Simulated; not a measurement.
# MoSeO (2H monolayer (Janus)): band edges against the vacuum level

How far do hybrids and GW move each band edge of MoSeO (2H monolayer (Janus)) on an absolute scale?

Main program and level: unnamed code; density functionals and G0W0, plane waves, PAW, Coulomb interaction cut off across the vacuum.

### 1. Starting point

The cell holds 3 atoms: 1 Mo, 1 O and 1 Se. Its edges and angles: a = 3.009 Å, b = 3.009 Å, c = 28.900 Å, α = 90.0°, β = 90.0°, γ = 120.0°. Vacuum lies along c.

The structure was relaxed with LDA. The runs that relaxed it are not among those shown. The Coulomb interaction is cut off across the vacuum.

### 2. LDA, 9×9×1 mesh

Levels along a band path, at the cheap level, show where the edges lie and whether the meshes to come will hold them.

This step: DFT, LDA, plane waves, PAW; PAW set soft_1.

input.yaml reads:

```yaml
crystal:
  lattice:
    - [3.0092173086, 0.0, 0.0]
    - [-1.5046086543, 2.6060586348, 0.0]
    - [0.0, 0.0, 28.9]
  atoms:
    - { symbol: Mo, position: [0.3333333333, 0.6666666667, 0.5115069025] }
    - { symbol: O, position: [0.6666666667, 0.3333333333, 0.5492521945] }
    - { symbol: Se, position: [0.6666666667, 0.3333333333, 0.4507478055] }
  periodic: [true, true, false]
kpoints:
  mp_grid: { grid: [9, 9, 1] }
  band_path:
    path:
      - [0, 0, 0]
      - [0.5, 0, 0]
      - [0.3333333333333, 0.3333333333333, 0]
      - [0, 0, 0]
    npoints: 10
hamiltonian:
  xc: lda
  pseudopotentials: { kind: paw, paw: { folder: soft_1 }, xc_functional: pbe }
scf:
  occupations: { method: fermi_dirac, width: 0.02 }
  n_extra_bands: 5
output:
  eigenvalues: true
  forces: true
  stress: true
  write_density: true
  write_potential: true
  elf: true
  volumetric_format: npy
```

The run is started by

```console
dft run input.yaml --threads 4 --pin off --max-ram 17510MiB --backend cpu --events-out ev --progress --plain --runs-dir out
```

Numbers of over 12 decimals in the logs are rounded to 6 here.

Log:

```text
scf.n_extra_bands = 5 over 18 filled bands (N_el = 36.0): the run solves 23 bands
Engine: dft, aarch64-unknown-linux-gnu
Pseudopotentials: kind: paw
Pseudopotential: Mo, paw, valence charge 14, recommended cutoff 420 eV (normal), soft_1/Mo.paw
Pseudopotential: O, paw, valence charge 6, recommended cutoff 420 eV (normal), soft_1/O.paw
Pseudopotential: Se, paw, valence charge 16, recommended cutoff 420 eV (normal), soft_1/Se.paw
Functional definition: SPW92
  exchange = slater_x
  correlation = pw_c
Crystal: 3 atoms, lattice volume = 226.639 Å³
Basis set: ecut = 420 eV, 4309 PW (Γ)
Bands: 23, of which v1, the nominal top of the filled ones, is band 18 counted from 1 (17 counted from 0)
Symmetry: 6 space group operations
Space group: P3m1 (ITA 156), of the structure as read, at distance tolerance 6.1e-5 Å
k-points: 12 of 81 (time reversal used)
Non-local potential: Mo, projectors of the file, l = 0: 3, l = 1: 2, l = 2: 2, l = 3: 1
Non-local potential: O, projectors of the file, l = 0: 2, l = 1: 2, l = 2: 1
Non-local potential: Se, projectors of the file, l = 0: 2, l = 1: 2, l = 2: 3, l = 3: 1
PAW form: soft (Blöchl's): semilocal exchange-correlation on the pseudo side does not see the compensation charge
PAW frozen core: Mo, regenerated for the run's functional, and the local potential with it (the file was generated under x = pbe(κ = 0.804, μ = 0.219515), c = pbe(β = 0.066725))
PAW frozen core: O, regenerated for the run's functional, and the local potential with it (the file was generated under x = pbe(κ = 0.804, μ = 0.219515), c = pbe(β = 0.066725))
PAW frozen core: Se, regenerated for the run's functional, and the local potential with it (the file was generated under x = pbe(κ = 0.804, μ = 0.219515), c = pbe(β = 0.066725))
PAW one-centre angular grid: Mo, 590 points (default); XC on 64 Gauss nodes
PAW one-centre angular grid: O, 110 points (default); XC on 64 Gauss nodes
PAW one-centre angular grid: Se, 590 points (default); XC on 64 Gauss nodes
Initial density: superposition of atomic densities (neutral atoms: chi_scale 0, normalization atom)
Initial wavefunctions: pseudopotential atomic-orbital guess
Functional: x = slater, c = lda
SCF iter   1: F=—  HF=-10785.306806 eV  |F-HF|=—  |Δ(HF+E_count)|=         —  Δρ=6.52e-2  dr2=1.19e1  ethr=3.10e-3  ⟨swp⟩=15.2  Hψ=2398  notcnv=0
preconditioner: auto → Resta (q_TF=auto, 2.008 Å⁻¹)  ε∞=1.8  [insulator: Δε(μ)=2.014 eV  Ē_g=11.584 eV  σ=0.020 eV  W_gap=1.00  n_scr=18 (ndim 8)  ℏωp=10.5 eV  f_vac=0.775  D(μ)=0.00/eV (n_scr^D=0)  ε∞_Penn≈1.8  vacuum switching on, ρ_ref=9.7e-3 e/Å³]
SCF iter   2: F=—  HF=-10784.379996 eV  |F-HF|=—  |Δ(HF+E_count)|=   9.27e-1  Δρ=7.67e-2  dr2=1.86e1  ethr=3.10e-3  ⟨swp⟩=5.3  Hψ=970  notcnv=0  defer=12
preconditioner: auto → LDOS  [insulator: Δε(μ)=0.385 eV  Ē_g=9.496 eV  σ=0.020 eV  W_gap=0.59  n_scr=18 (ndim 8)  ℏωp=10.5 eV  f_vac=0.780  D(μ)=3.69/eV (n_scr^D=14)  ε∞_Penn≈2.2  β→1.0]
SCF iter   3: F=—  HF=-10782.458329 eV  |F-HF|=—  |Δ(HF+E_count)|=    1.92e0  Δρ=1.09e-2  dr2=4.81e-1  ethr=3.10e-3  ⟨swp⟩=4.8  Hψ=841  notcnv=0  defer=3
SCF iter   4: F=—  HF=-10782.523680 eV  |F-HF|=—  |Δ(HF+E_count)|=   6.54e-2  Δρ=9.67e-3  dr2=1.70e0  ethr=1.34e-3  ⟨swp⟩=4.3  Hψ=618  notcnv=0  defer=12  recentre
SCF iter   5: F=—  HF=-10782.386567 eV  |F-HF|=—  |Δ(HF+E_count)|=   1.37e-1  Δρ=4.20e-3  dr2=9.69e-2  ethr=1.34e-3  ⟨swp⟩=4.0  Hψ=509  notcnv=0  defer=11
SCF iter   6: F=—  HF=-10782.376058 eV  |F-HF|=—  |Δ(HF+E_count)|=   1.05e-2  Δρ=1.33e-3  dr2=4.55e-3  ethr=2.69e-4  ⟨swp⟩=3.1  Hψ=503  notcnv=0  defer=10
SCF iter   7: F=—  HF=-10782.376017 eV  |F-HF|=—  |Δ(HF+E_count)|=   4.13e-5  Δρ=3.08e-4  dr2=9.90e-5  ethr=1.26e-5  ⟨swp⟩=3.2  Hψ=615  notcnv=0  defer=10
SCF iter   8: F=—  HF=-10782.376129 eV  |F-HF|=—  |Δ(HF+E_count)|=   1.12e-4  Δρ=1.29e-4  dr2=6.01e-5  ethr=2.75e-7  ⟨swp⟩=4.1  Hψ=647  notcnv=0  defer=10
SCF iter   9: F=—  HF=-10782.376129 eV  |F-HF|=—  |Δ(HF+E_count)|=   4.87e-8  Δρ=3.26e-5  dr2=3.02e-6  ethr=1.67e-7  ⟨swp⟩=3.0  Hψ=437  notcnv=0  defer=10
SCF iter  10: F=—  HF=-10782.376131 eV  |F-HF|=—  |Δ(HF+E_count)|=   1.46e-6  Δρ=1.15e-5  dr2=5.33e-7  ethr=8.40e-9  ⟨swp⟩=2.5  Hψ=461  notcnv=0  defer=10
SCF iter  11: F=-10782.376131 eV  HF=-10782.376131 eV  |F-HF|=1.80e-9  |Δ(HF+E_count)|=   1.96e-8  Δρ=1.47e-6  dr2=3.04e-9  ethr=2.78e-10  ⟨swp⟩=27.2  Hψ=3268  notcnv=0
SCF 1 converged in 11 iterations: F = -10782.376131 eV  dr2 = 3.04e-9
[...]
NSCF: frozen V_eff on 31 k-points
WARN: The output density's exchange-correlation potential varies sharply where the density is thin. Do not read a vacuum level from v_tot or v_xc, or from such a field of the output density. On a cell that repeats whose density bears no net charge and no dipole along the vacuum's axis use v_es (v_loc + v_h of the components); under efield.dipole_correction with no amplitude use v_es + v_field, which holds any externa [...]
SCF converged after 11 iterations
Free energy (F): -10782.376131 eV
Harris-Foulkes:  -10782.376131 eV  (|F-HF|=1.80e-9)
Internal energy: -10782.376131 eV  (E = F + TS)
E sigma→0 (E₀):  -10782.376131 eV
Fermi energy:    -5.070592 eV
--- Per-component energies (eV) ---
  E_band       = -1146.411724
  E_kinetic    = 703.131988
  E_local      = -90987.771633  (includes V_loc(G=0)·N_el)
  E_nonlocal   = -143.768400
  E_hartree    = 45041.720801
  E_xc         = -331.304646
  E_vxc        = -401.618910  (∫ρ·V_xc dr)
  E_paw        = -5296.105756  (= ΣΔE_a)
  E_vpaw       = -399.831448  (= ΣTr[D̂ρ^β])
  E_aug_tail   = 0.000449  (compensation charges beyond the density's cutoff)
  E_ewald      = 40228.933969
  E_core_change = 2.787097  (= ΣΔE_core)
  E_smearing   = -0.000000  (= −TS)
  E_closure    = 0.000000  (closes the sum)
  Σ components = -10782.376131   (vs F -10782.376131, Δ=0.00e0)
--- Forces (eV/Å), atoms counted from 1 ---
  atom   1  Mo    -0.00000000     0.00000000     0.00493958
  atom   2  O     -0.00000000     0.00000000    -0.00543695
  atom   3  Se    -0.00000000     0.00000000     0.00029546
  max |Σ_I F_I| component: 2.02e-4 eV/Å
--- 2D stress c σ (N/m, compression-positive) ---
        0.012216       0.000000       0.000000
        0.000000       0.012216       0.000000
        0.000000       0.000000       0.000000
  P = ½ c Tr σ = 0.0122 N/m
--- Band table (eV; the first three rows and the last of 12) ---
  k-point 0: bands = [... 14 lower, -9.4568, -7.2319, -7.2319, -5.5031, -3.3500, -3.3500, -2.3776, -2.3776, ... 1 higher]
  k-point 1: bands = [... 14 lower, -9.3199, -7.6850, -7.3914, -5.7140, -3.5009, -3.2540, -3.0739, -2.4089, ... 1 higher]
  k-point 2: bands = [... 14 lower, -9.5019, -8.5375, -7.5744, -6.4190, -4.1761, -3.4183, -2.9099, -2.0931, ... 1 higher]
  k-point 11: bands = [... 14 lower, -10.4622, -9.7116, -8.5991, -6.7445, -4.6242, -3.1801, -2.2434, -1.7553, ... 1 higher]
```

Wall time 5.1 s (4 threads of Arm Neoverse V1, shared host); peak memory 0.5 GiB; 19 s of CPU time.

In the SCF lines HF is the Harris–Foulkes energy and dr2 the Hartree energy of the density residual, in eV; the loop may stop once dr2 is under the threshold and the program's other checks hold. Hψ counts applications of the Hamiltonian.

This step gave:

- filled bands: 18
- gap: 0.8790 eV
- valence top at: Γ
- conduction bottom at: K
- least direct gap: 2.116 eV
- cell height: 28.9 Å
- thickness between outer atoms: 2.847 Å
- ionisation potential (top face): 6.658 eV
- electron affinity (top face): 5.779 eV

The gap is indirect, with the least direct gap 1.24 eV higher.

Table of planar mean of the electrostatic potential energy by height above the sheet's middle:

```csv
height above the sheet's middle (Å),planar mean of the electrostatic potential energy (eV)
-8,-1.16
-7,-1.16
-6,-1.16
-5,-1.16
-4,-1.18
-3,-1.73
-2,-10.2
-1,-12.2
0,-23.0
1,-18.1
2,-2.88
3,1.08
4,1.15
5,1.16
6,1.16
7,1.16
8,1.16
```

### 3. r2SCAN, 9×9×1 mesh

The meta-GGA depends on the orbitals through the kinetic-energy density, which usually opens the gap somewhat.

This step: DFT, r2SCAN, plane waves, PAW; PAW set soft_1.

input.yaml reads:

```yaml
crystal:
  lattice:
    - [3.0092173086, 0.0, 0.0]
    - [-1.5046086543, 2.6060586348, 0.0]
    - [0.0, 0.0, 28.9]
  atoms:
    - { symbol: Mo, position: [0.3333333333, 0.6666666667, 0.5115069025] }
    - { symbol: O, position: [0.6666666667, 0.3333333333, 0.5492521945] }
    - { symbol: Se, position: [0.6666666667, 0.3333333333, 0.4507478055] }
  periodic: [true, true, false]
kpoints:
  mp_grid: { grid: [9, 9, 1] }
  band_path:
    path:
      - [0.0, 0.0, 0.0]
      - [0.5, 0.0, 0.0]
      - [0.3333333333, 0.3333333333, 0.0]
      - [0.1111111111, 0.1111111111, 0.0]
    npoints: 1
hamiltonian:
  xc: r2scan
  pseudopotentials: { kind: paw, paw: { folder: soft_1 } }
scf:
  occupations: { method: fixed }
  n_extra_bands: 5
output:
  eigenvalues: true
  forces: true
  stress: true
```

Log:

```text
[...]
Crystal: 3 atoms, lattice volume = 226.639 Å³
Basis set: ecut = 500 eV, 5841 PW (Γ), exchange–correlation on 96×96×864 points (64 copies of the dense FFT grid, shifted against one another)
Bands: 23, of which v1, the nominal top of the filled ones, is band 18 counted from 1 (17 counted from 0)
Symmetry: 6 space group operations
[...]
k-points: 12 of 81 (time reversal used)
[...]
SCF iter   1: F=—  HF=-11018.126899 eV  |F-HF|=—  |Δ(HF+E_count)|=         —  Δρ=6.75e-2  dr2=1.29e1  dr2_τ=7.76e-1  ethr=3.10e-3  ⟨swp⟩=7.2  Hψ=1575  notcnv=0  defer=36
[...]
SCF iter  11: F=-11015.236211 eV  HF=-11015.236211 eV  |F-HF|=9.96e-9  |Δ(HF+E_count)|=   2.42e-8  Δρ=2.84e-6  dr2=2.58e-8  dr2_τ=1.40e-9  ethr=2.78e-10  ⟨swp⟩=22.1  Hψ=2835  notcnv=0
SCF 1 converged in 11 iterations: F = -11015.236211 eV  dr2 = 2.58e-8
[...]
NSCF: frozen V_eff on 4 k-points
SCF converged after 11 iterations
Free energy (F): -11015.236211 eV
[...]
Internal energy: -11015.236211 eV  (E = F + TS)
E sigma→0 (E₀):  -11015.236211 eV
Fermi energy:    -5.410904 eV
[...]
--- Forces (eV/Å), atoms counted from 1 ---
  atom   1  Mo    -0.00000000     0.00000000    -0.28479795
  atom   2  O     -0.00000000     0.00000000     0.61129404
  atom   3  Se    -0.00000000     0.00000000    -0.32660965
  max |Σ_I F_I| component: 1.14e-4 eV/Å
--- 2D stress c σ (N/m, compression-positive) ---
        4.661628       0.000000       0.000000
        0.000000       4.661628       0.000000
        0.000000       0.000000       0.000000
  P = ½ c Tr σ = 4.6616 N/m
--- Band table (eV; the first three rows and the last of 12) ---
  k-point 0: bands = [... 14 lower, -9.5195, -7.1949, -7.1949, -5.4109, -3.0145 (-3.0145°), -3.0145 (-3.0145°), -2.1027, -2.1027, ... 1 higher]
  k-point 1: bands = [... 14 lower, -9.3844, -7.6708, -7.3592, -5.6283, -3.1810, -2.9525, -2.7263 (-2.7263°), -2.1054, ... 1 higher]
  k-point 2: bands = [... 14 lower, -9.5625, -8.5900, -7.5585, -6.3334, -3.8674, -3.1708, -2.5613, -1.7424, ... 1 higher]
  k-point 11: bands = [... 14 lower, -10.5802, -9.7460, -8.7068, -6.6552, -4.4146, -2.8657, -1.9554, -1.3648, ... 1 higher]
  ° read free of the cell's end (the report's vacuum.weakly_bound_levels)
```

It took 7.9 s on 4 threads; peak memory 0.92 GiB.

This step gave:

```
gap                             : 0.9963 eV
valence top at                  : Γ
conduction bottom at            : K
least direct gap                : 2.241 eV
cell height                     : 28.90 Å
thickness between outer atoms   : 2.847 Å
ionisation potential (top face) : 6.575 eV
electron affinity (top face)    : 5.579 eV
```

The gap stands +0.12 eV against LDA.

### 4. HSE06, 6×6×1 mesh

The screened hybrid is the usual rung above semilocal functionals: a quarter of exact exchange, cut off beyond a few ångström.

This step: DFT, HSE06, plane waves, PAW; PAW set soft_1.

input.yaml: that of step 3 with these lines changed.

```diff
@@ -11,3 +11,3 @@
 kpoints:
-  mp_grid: { grid: [9, 9, 1] }
+  mp_grid: { grid: [6, 6, 1] }
   band_path:
@@ -20,3 +20,3 @@
 hamiltonian:
-  xc: r2scan
+  xc: hse06
   pseudopotentials: { kind: paw, paw: { folder: soft_1 } }
@@ -25,5 +25,4 @@
   n_extra_bands: 5
+  convergence: { dr2_threshold: 1.0e-10 }
 output:
   eigenvalues: true
-  forces: true
-  stress: true
```

Log:

```text
[...]
davidson cushion auto → on  (no smearing: the cushion is to keep the highest requested band from converging to the state above it; pin scf.eigensolver.cushion to override)
Crystal: 3 atoms, lattice volume = 226.639 Å³
Basis set: ecut = 420 eV, 4309 PW (Γ)
Bands: 23, of which v1, the nominal top of the filled ones, is band 18 counted from 1 (17 counted from 0)
Symmetry: 6 space group operations
[...]
k-points: 7 of 36 (time reversal used)
[...]
k-point 0: bands = [... 14 lower, -10.1470, -7.5984, -7.5984, -5.7340, -2.7190, -2.7190, -1.7809, -1.7809, ... 1 higher]
  k-point 1: bands = [... 14 lower, -9.9788, -8.6476, -7.9028, -6.3331, -3.3823, -2.7727, -2.4246, -1.5856, ... 1 higher]
  k-point 2: bands = [... 14 lower, -11.2890, -9.2797, -7.9087, -7.2974, -3.8135, -3.1195, -1.8656, -0.9003, ... 1 higher]
  k-point 6: bands = [... 14 lower, -11.4055, -10.4855, -9.2971, -7.0034, -4.2774, -2.6263, -1.5858, -0.9062, ... 1 higher]
  the weakly bound empty levels are not read free of the cell's end (exact_exchange)
[key lines of the parts left out:]
Free energy (F): -10996.459450 eV
Fermi energy:    -5.733980 eV
```

Run time: 55 s. Hardware: 4 threads; peak memory 2.8 GiB.

This step gave:

* gap: 1.457 eV
* valence top at: Γ
* conduction bottom at: K
* least direct gap: 2.726 eV
* ionisation potential (top face): 7.009 eV
* electron affinity (top face): 5.552 eV

The gap stands +0.58 eV against LDA.

### 5. PBE0, 6×6×1 mesh

PBE0 keeps its quarter of exact exchange at all distances, which suits crystals with ε∞ near 4 best.

This step: DFT, PBE0, plane waves, PAW; PAW set soft_1.

input.yaml: that of step 4 with these lines changed.

```diff
@@ -20,3 +20,3 @@
 hamiltonian:
-  xc: hse06
+  xc: pbe0
   pseudopotentials: { kind: paw, paw: { folder: soft_1 } }
@@ -25,4 +25,7 @@
   n_extra_bands: 5
-  convergence: { dr2_threshold: 1.0e-10 }
 output:
   eigenvalues: true
+  write_density: true
+  write_potential: true
+  elf: true
+  volumetric_format: npy
```

Log:

```text
[...]
Crystal: 3 atoms, lattice volume = 226.639 Å³
Basis set: ecut = 420 eV, 4309 PW (Γ)
Bands: 23, of which v1, the nominal top of the filled ones, is band 18 counted from 1 (17 counted from 0)
Symmetry: 6 space group operations
[...]
k-points: 7 of 36 (time reversal used)
[...]
k-point 0: bands = [... 14 lower, -10.5570, -7.9699, -7.9699, -6.0879, -2.3594, -2.3594, -1.5102, -1.4118, ... 1 higher]
  k-point 1: bands = [... 14 lower, -10.3843, -9.0288, -8.2779, -6.6999, -3.0336, -2.4149, -2.0589, -1.2087, ... 1 higher]
  k-point 2: bands = [... 14 lower, -11.6982, -9.6733, -8.2838, -7.6834, -3.4544, -2.7663, -1.4916, -0.5166, ... 1 higher]
  k-point 6: bands = [... 14 lower, -11.8132, -10.8841, -9.6878, -7.3686, -3.9430, -2.2629, -1.2030, -0.5209, ... 1 higher]
  the weakly bound empty levels are not read free of the cell's end (exact_exchange)
[key lines of the parts left out:]
Free energy (F): -10996.070543 eV
Fermi energy:    -6.087929 eV
```

Run time: 52 s. Hardware: 4 threads; peak memory 2.7 GiB; 3.2 min of CPU time.

Numbers from this step:

```
gap                             : 2.145 eV
valence top at                  : Γ
conduction bottom at            : K
least direct gap                : 3.426 eV
ionisation potential (top face) : 7.375 eV
electron affinity (top face)    : 5.230 eV
```

The gap stands +1.27 eV against LDA.

### 6. G0W0@LDA, 90 bands, 6×6×1 mesh

Now the one-shot GW correction: screening in the RPA, then the self-energy of the levels asked for. This step takes PAW set soft_1 files.

This step: G0W0 on LDA, plane waves, PAW; PAW set soft_1.

input.yaml reads:

```yaml
crystal:
  lattice:
    - [3.0092173086, 0.0, 0.0]
    - [-1.5046086543, 2.6060586348, 0.0]
    - [0.0, 0.0, 28.9]
  atoms:
    - { symbol: Mo, position: [0.3333333333, 0.6666666667, 0.5115069025] }
    - { symbol: O, position: [0.6666666667, 0.3333333333, 0.5492521945] }
    - { symbol: Se, position: [0.6666666667, 0.3333333333, 0.4507478055] }
  periodic: [true, true, false]
kpoints:
  mp_grid: { grid: [6, 6, 1] }
hamiltonian:
  xc: lda
  pseudopotentials: { kind: paw, paw: { folder: soft_1 }, xc_functional: pbe }
scf:
  occupations: { method: fixed }
gw:
  n_empty_bands: 72
  ecut_chi: 27.0
  qp_bands: [v2, c2]
  qp_kpoints: band_edges
  screening: { model: contour_deformation }
```

Log:

```text
[...]
Crystal: 3 atoms, lattice volume = 226.639 Å³
Basis set: ecut = 420 eV, 4309 PW (Γ)
Bands: 22, of which v1, the nominal top of the filled ones, is band 18 counted from 1 (17 counted from 0)
Symmetry: 6 space group operations
[...]
k-points: 7 of 36 (time reversal used)
[...]
5    20     -3.4042   -16.0720    -3.9492   -21.5985  0.7149    -1.7141    -1.8269  root ?
     6    17     -8.5989   -22.4185     3.6024   -18.9880  0.7015    -8.4279    -8.4270  root
     6    18     -6.7435   -19.8383     1.3714   -19.2830  0.7307    -5.9404    -5.9273  root
     6    19     -4.6234   -16.1670    -3.3501   -21.0827  0.7258    -2.9580    -3.0577  root
     6    20     -3.1794   -14.6817    -3.8199   -19.9253  0.7233    -1.6718    -1.7558  root
[key lines of the parts left out:]
SCF converged after 11 iterations
Free energy (F): -10782.376968 eV
Fermi energy:    -5.503126 eV
```

It took 15 s on 4 threads; peak memory 0.71 GiB; 55 s of CPU time.

Numbers from this step:

| Property | Result |
| --- | --- |
| bands summed | 90 |
| plane waves in the screening matrix | 91 |
| G0W0 gap on the mesh | 1.890 eV |
| k of the valence top | 0, 0, 0 |
| k of the conduction bottom | 0.3333, 0.3333, 0 |
| starting gap on the mesh | 0.8797 eV |
| least direct G0W0 gap on the computed points | 2.870 eV |

The gap on the mesh goes from 0.88 eV to 1.89 eV, a correction of +1.01 eV. Between the two edge states, bare exchange in place of the xc potential would open the gap by 6.01 eV, and correlation takes back 5.00 eV.

(Part 1 of 2 ends here.)

[Paths, hosts, dates, memory and timing lines, banners, echoed tables and standing remarks are left out of the program output.]

[Logs are printed without paths, hosts, clocks, repeated set-up lines and the standing remarks that a program may print on its own settings, such as how far it seeks lower states.]

[Runs of the session that timed out or met a known fault of the program may be left out.]

[Cells called generated may have been cut or substituted from an entry of the Crystallography Open Database or the Materials Project.]

[Hosts, paths, dates, database ids (printed as entryN), source tags and the programs' standing remarks are cut or masked in the printed files.]
